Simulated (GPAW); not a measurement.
# OH/Cu(111): work function by functional and basis, part 2 of 2

Wanted: work functions and dipole of OH/Cu(111), with the cost of each level.

GPAW 26.7.0; GPAW, PAW setups; slab in vacuum, relaxation (the session's first sound run).

So far, upper work function (eV): step 2 (relaxation, PBE, GPAW) 2.50; step 4 (self-consistent run: xc = "revPBE") 2.37; step 5 (self-consistent run: xc = "RPBE") 2.39; step 6 (OptPBE vdW: xc = "optPBE-vdW", GPAW, PAW setups, GPAW) 2.88; step 7 (self-consistent run: xc = "LDA") 2.75.

### Step 8. Self-consistent run: xc = "vdW-DF2"

The same geometry under vdW-DF2, to see how far the functional moves the levels against the vacuum (the van der Waals functionals take revPBE setups).

run.py reads:

```python
import json
import numpy as np
from ase import Atoms
from gpaw import GPAW, PW

slab = Atoms(
    ['Cu', 'Cu', 'Cu', 'Cu', 'O', 'H'],
    positions=[
        [0.00000, 0.00000, 9.00000],
        [1.27633, 0.73689, 11.08423],
        [2.55266, 1.47378, 13.19782],
        [0.00000, 0.00000, 15.28514],
        [1.27633, 0.73689, 16.67309],
        [1.27633, 0.73689, 17.64670]],
    cell=[[2.55266, 0.0, 0.0], [1.27633, 2.21066, 0.0], [0.0, 0.0, 26.55497]],
    pbc=[True, True, False])

slab.calc = GPAW(mode=PW(500), xc='vdW-DF2', kpts={'size': (14, 14, 1), 'gamma': True},
                 occupations={'name': 'fermi-dirac', 'width': 0.1}, nbands='160%',
                 convergence={'density': 1e-05}, maxiter=200,
                 poissonsolver={'dipolelayer': 'xy'},
                 symmetry={'tolerance': 1e-3}, txt='slab.txt')
result = {}
energy = slab.get_potential_energy()
fermi = slab.calc.get_fermi_level()
v = slab.calc.get_electrostatic_potential().mean((0, 1)) - fermi
n = slab.calc.get_pseudo_density().mean((0, 1))
L = slab.cell[2, 2]
z = np.arange(len(v)) * L / len(v)
low, high = slab.positions[:, 2].min(), slab.positions[:, 2].max()
below, above = np.interp([low - 6.8, high + 6.8], z, v)
slopes = [np.interp(x, z, np.gradient(v, z)) for x in (low - 6.8, high + 6.8)]
eps = np.array([[slab.calc.get_eigenvalues(k, s) for k in range(len(slab.calc.get_ibz_k_points()))]
                for s in range(slab.calc.get_number_of_spins())]) - fermi
top, bottom = eps[eps < 0].max(), eps[eps > 0].min()
dipole = slab.get_dipole_moment()[2]
print(f'energy {energy:.4f} eV, Fermi level {fermi:.4f} eV, dipole {dipole:.5f} e A')
print(f'potential 6.8 A off the faces, from the Fermi level: lower {below:.4f} eV, upper {above:.4f} eV')
print(f'slope of the potential there: lower {slopes[0]:.5f}, upper {slopes[1]:.5f} eV/A')
print(f'nearest levels on the mesh: {top:.4f} and {bottom:.4f} eV')
print('magnetic moment', round(slab.get_magnetic_moment(), 3))
result.update(energy=energy, fermi=fermi, dipole=dipole, below=below, above=above, slopes=slopes, edges=[top, bottom],
              z=z.tolist(), v=v.tolist(), n=n.tolist(), positions=slab.positions.tolist(),
              forces=slab.get_forces(apply_constraint=False).tolist(), moments=slab.get_magnetic_moments().tolist())
json.dump(result, open('result.json', 'w'))
```

Started as:

```sh
OMP_NUM_THREADS=1 OPENBLAS_NUM_THREADS=1 python run.py
```

Run time: 13 min. Hardware: 1 thread of Arm Neoverse V1, shared host; peak memory 0.4 GiB.

Numbers from this step:

* dipole along the normal: 0.05476 e·Å
* levels nearest the Fermi level on the mesh: -0.01054, 0.002819 eV from the Fermi level
* upper work function: 3.375 eV
* lower work function: 5.138 eV

The electrostatic potential energy of an electron (without an applied field's), less the Fermi level, planar mean by z:

z (Å), electrostatic potential energy of an electron (without an applied field's), less the Fermi level, planar mean (eV) and a bar from the least value:
```
      0.0        4.3 #############################
      0.5        5.1 ##############################
      1.0        5.1 ##############################
      1.5        5.1 ##############################
      2.0        5.1 ##############################
      2.5        5.1 ##############################
      3.0        5.1 ##############################
      3.5        5.1 ##############################
      4.0        5.1 ##############################
      4.5        5.1 ##############################
      5.0        5.1 ##############################
      5.5        5.1 ##############################
      6.0        5.1 ##############################
      6.5        5.0 ##############################
      7.0        4.8 ##############################
      7.5        4.1 #############################
      8.0        1.6 ##########################
      8.5       -7.0 ###############
      9.0      -18.8 
      9.5       -7.2 ###############
     10.0       -0.4 #######################
     10.5       -5.4 #################
     11.0      -18.6 
     11.5       -9.8 ###########
     12.0       -0.6 #######################
     12.5       -3.0 ####################
     13.0      -16.3 ###
     13.5      -13.3 #######
     14.0       -1.5 ######################
     14.5       -1.7 #####################
     15.0      -14.0 ######
     15.5      -16.1 ###
     16.0       -3.3 ###################
     16.5       -9.2 ############
     17.0       -3.4 ###################
     17.5        0.4 ########################
     18.0        1.4 #########################
     18.5        2.7 ###########################
     19.0        3.1 ###########################
     19.5        3.3 ############################
     20.0        3.3 ############################
     20.5        3.3 ############################
     21.0        3.4 ############################
     21.5        3.4 ############################
     22.0        3.4 ############################
     22.5        3.4 ############################
     23.0        3.4 ############################
     23.5        3.4 ############################
     24.0        3.4 ############################
     24.5        3.4 ############################
     25.0        3.4 ############################
     25.5        3.4 ############################
     26.0        3.4 ############################
```

The upper face's work function is 3.375 eV, against 2.503 eV in the first plane-wave PBE run at this geometry.

### Step 9. Real-space grid: mode = "fd"

A real-space grid is a second complete basis, so it checks the plane-wave result.

run.py: that of step 8 with these lines changed.

```diff
@@ -3,3 +3,3 @@
 from ase import Atoms
-from gpaw import GPAW, PW
+from gpaw import GPAW
 
@@ -17,3 +17,3 @@
 
-slab.calc = GPAW(mode=PW(500), xc='vdW-DF2', kpts={'size': (14, 14, 1), 'gamma': True},
+slab.calc = GPAW(mode='fd', h=0.18, xc='PBE', kpts={'size': (14, 14, 1), 'gamma': True},
                  occupations={'name': 'fermi-dirac', 'width': 0.1}, nbands='160%',
```

Run time: 12 min. Hardware: 1 thread; peak memory 0.65 GiB.

This step gave:

| Property | Result |
| --- | --- |
| dipole along the normal | 0.07269 e·Å |
| levels nearest the Fermi level on the mesh | -0.009280, 0.01188 eV from the Fermi level |
| upper work function | 2.504 eV |
| lower work function | 4.816 eV |

The electrostatic potential energy of an electron (without an applied field's), less the Fermi level, planar mean oscillates, so the rows of the table below give means over windows of 1 Å about each position, cut where the curve ends. Its maxima inside the range that stand out by 2 % of the span (Å: eV): 3.1: 4.82, 10.0: 0.0231, 12.1: 0.193, 14.3: 0.122, 16.1: -2.28, 17.3: 0.851. Its minima: 9.0: -18.8, 11.1: -19.0, 13.2: -19.1, 15.3: -19.3, 16.7: -12.6, 17.7: -0.964.

The electrostatic potential energy of an electron (without an applied field's), less the Fermi level, planar mean by z; means over each step:

| z (Å) | electrostatic potential energy of an electron (without an applied field's), less the Fermi level, planar mean (eV) |
| --- | --- |
| 0 | 4.71 |
| 1 | 4.82 |
| 2 | 4.82 |
| 3 | 4.82 |
| 4 | 4.82 |
| 5 | 4.81 |
| 6 | 4.79 |
| 7 | 4.49 |
| 8 | 0.549 |
| 9 | -14.0 |
| 10 | -2.00 |
| 11 | -14.1 |
| 12 | -2.24 |
| 13 | -13.1 |
| 14 | -3.36 |
| 15 | -12.3 |
| 16 | -6.63 |
| 17 | -4.97 |
| 18 | 0.626 |
| 19 | 2.32 |
| 20 | 2.48 |
| 21 | 2.50 |
| 22 | 2.50 |
| 23 | 2.50 |
| 24 | 2.50 |
| 25 | 2.50 |
| 26 | 2.50 |

The upper face's work function is 2.504 eV, against 2.503 eV in the first plane-wave PBE run at this geometry.

### Step 10. Atomic orbitals: mode = "lcao"

Atom-centred orbitals end a few angstrom from the surface, which tests how much the density's tail matters.

run.py: that of step 9 with these lines changed.

```diff
@@ -17,4 +17,4 @@
 
-slab.calc = GPAW(mode='fd', h=0.18, xc='PBE', kpts={'size': (14, 14, 1), 'gamma': True},
-                 occupations={'name': 'fermi-dirac', 'width': 0.1}, nbands='160%',
+slab.calc = GPAW(mode='lcao', basis='dzp', h=0.18, xc='PBE', kpts={'size': (14, 14, 1), 'gamma': True},
+                 occupations={'name': 'fermi-dirac', 'width': 0.1}, nbands='120%',
                  convergence={'density': 1e-05}, maxiter=200,
```

It took 3.2 min on 1 thread; peak memory 0.24 GiB.

Numbers from this step:

- dipole along the normal: 0.07545 e·Å
- levels nearest the Fermi level on the mesh: -0.01082, 0.007841 eV from the Fermi level
- upper work function: 1.939 eV
- lower work function: 4.339 eV

The electrostatic potential energy of an electron (without an applied field's), less the Fermi level, planar mean oscillates, so the rows of the table below give means over windows of 1 Å about each position, cut where the curve ends. Its maxima inside the range that stand out by 2 % of the span (Å: eV): 0.2: 4.34, 10.0: -0.249, 12.1: -0.0195, 14.3: -0.0653, 16.1: -2.35, 17.3: 0.782. Its minima: 9.0: -18.9, 11.1: -19.0, 13.2: -19.1, 15.3: -19.3, 16.7: -12.7, 17.7: -1.09.

Table of electrostatic potential energy of an electron (without an applied field's), less the Fermi level, planar mean by z; means over each step:

z (Å), electrostatic potential energy of an electron (without an applied field's), less the Fermi level, planar mean (eV) and a bar from the least value:
```
        0        4.2 ##############################
        1        4.3 ##############################
        2        4.3 ##############################
        3        4.3 ##############################
        4        4.3 ##############################
        5        4.3 ##############################
        6        4.3 ##############################
        7        4.1 ##############################
        8        0.3 #######################
        9      -14.1 
       10       -2.2 ###################
       11      -14.2 
       12       -2.4 ###################
       13      -13.2 ##
       14       -3.5 #################
       15      -12.3 ###
       16       -6.7 ############
       17       -5.0 ###############
       18        0.4 ########################
       19        1.9 ##########################
       20        1.9 ##########################
       21        1.9 ##########################
       22        1.9 ##########################
       23        1.9 ##########################
       24        1.9 ##########################
       25        1.9 ##########################
       26        1.9 ##########################
```

The upper face's work function is 1.939 eV, against 2.503 eV in the first plane-wave PBE run at this geometry.

### Step 11. Cost and result by level

Times are for 1 thread of Arm Neoverse V1, shared host. Results by setting:

| no. | run | upper work function (eV) | lower work function (eV) | time | memory (GiB) |
| --- | --- | --- | --- | --- | --- |
| 1 | pw | 2.503 | 4.827 | 3.6 min | 0.25 |
| 2 | revPBE | 2.365 | 4.677 | 3.4 min | 0.25 |
| 3 | RPBE | 2.390 | 4.652 | 6.1 min | 0.25 |
| 4 | optPBE vdW | 2.882 | 4.969 | 3.9 min | 0.39 |
| 5 | LDA | 2.746 | 5.190 | 3.3 min | 0.25 |
| 6 | vdW DF2 | 3.375 | 5.138 | 13 min | 0.4 |
| 7 | fd | 2.504 | 4.816 | 12 min | 0.65 |
| 8 | lcao | 1.939 | 4.339 | 3.2 min | 0.24 |

### Step 12. Side by side

Results and costs are gathered.

This step: comparison of work functions, dipole and cost (GPAW 26.7.0).

Ladder, by row:

| step | code | work function, upper (eV) | work function, lower (eV) | dipole (e Å) | wall time (s) | peak memory (GiB) | threads |
| --- | --- | --- | --- | --- | --- | --- | --- |
| pw | GPAW | 2.503 | 4.827 | 0.07229 | 214.6 | 0.25 | 1 |
| revPBE | GPAW | 2.365 | 4.677 | 0.0719 | 201.3 | 0.25 | 1 |
| RPBE | GPAW | 2.39 | 4.652 | 0.07035 | 365.5 | 0.25 | 1 |
| optPBE-vdW | GPAW | 2.882 | 4.969 | 0.06488 | 233.4 | 0.39 | 1 |
| LDA | GPAW | 2.746 | 5.19 | 0.07602 | 199.9 | 0.25 | 1 |
| vdW-DF2 | GPAW | 3.375 | 5.138 | 0.05476 | 777 | 0.4 | 1 |
| fd | GPAW | 2.504 | 4.816 | 0.07269 | 749.8 | 0.65 | 1 |
| lcao | GPAW | 1.939 | 4.339 | 0.07545 | 190.7 | 0.24 | 1 |

### Step 13. A changed run

One more run, with changed settings.

This step: GPAW, PAW setups; slab in vacuum (GPAW 26.7.0).

run.py: that of step 10 with these lines changed.

```diff
@@ -3,3 +3,3 @@
 from ase import Atoms
-from gpaw import GPAW
+from gpaw import GPAW, PW
 
@@ -17,5 +17,5 @@
 
-slab.calc = GPAW(mode='lcao', basis='dzp', h=0.18, xc='PBE', kpts={'size': (14, 14, 1), 'gamma': True},
-                 occupations={'name': 'fermi-dirac', 'width': 0.1}, nbands='120%',
-                 convergence={'density': 1e-05}, maxiter=200,
+slab.calc = GPAW(mode=PW(100), xc='PBE', kpts={'size': (14, 14, 1), 'gamma': True},
+                 occupations={'name': 'fermi-dirac', 'width': 0.1}, nbands='160%',
+                 convergence={'density': 1e-05}, maxiter=50,
                  poissonsolver={'dipolelayer': 'xy'},
```

Wall time 44 s (1 thread); peak memory 0.13 GiB.

The run finished. A setting was moved off its sound value on purpose, so it serves as a test and not as the result.

The fault put into the input: a cutoff far too low (ecut = 100).

The two runs compared:

| quantity | this run | sound run | difference |
| --- | --- | --- | --- |
| dipole along the normal (e·Å) | 0.24696 | 0.072287 | 0.175 |

One result that differs is the dipole along the normal, 0.247 e·Å against 0.0723 e·Å.

### Step 14. Results

```
work function, upper and lower face : 2.503 and 4.827 eV
dipole along the normal             : 0.0723 e Å
```

What this shows: With plane waves and PBE the work function is 2.50 eV on the upper face and 4.83 eV on the lower. The two faces differ by 2.3 eV, the step that the slab's dipole makes (e p/(ε0 A) gives 2.3 eV), so the dipole layer is needed. Over the sound runs of the table the upper face's work function spans 1.939 (lcao) to 3.375 eV (vdW-DF2). Atomic orbitals miss the plane-wave value by -0.56 eV, since they describe the tail of the density in the vacuum poorly. The cell of 5.64 Å² holds one OH, started on one chosen site; other sites and coverages weren't tried. The in-plane lattice was kept as typed, which isn't the functional's own and leaves some strain; spin-orbit coupling and temperature are left out.

[Logs are printed without paths, hosts, clocks, repeated set-up lines and the standing remarks that a program may print on its own settings, such as how far it seeks lower states.]

[Hosts, paths, dates, database ids (printed as entryN), source tags and the programs' standing remarks are cut or masked in the printed files.]
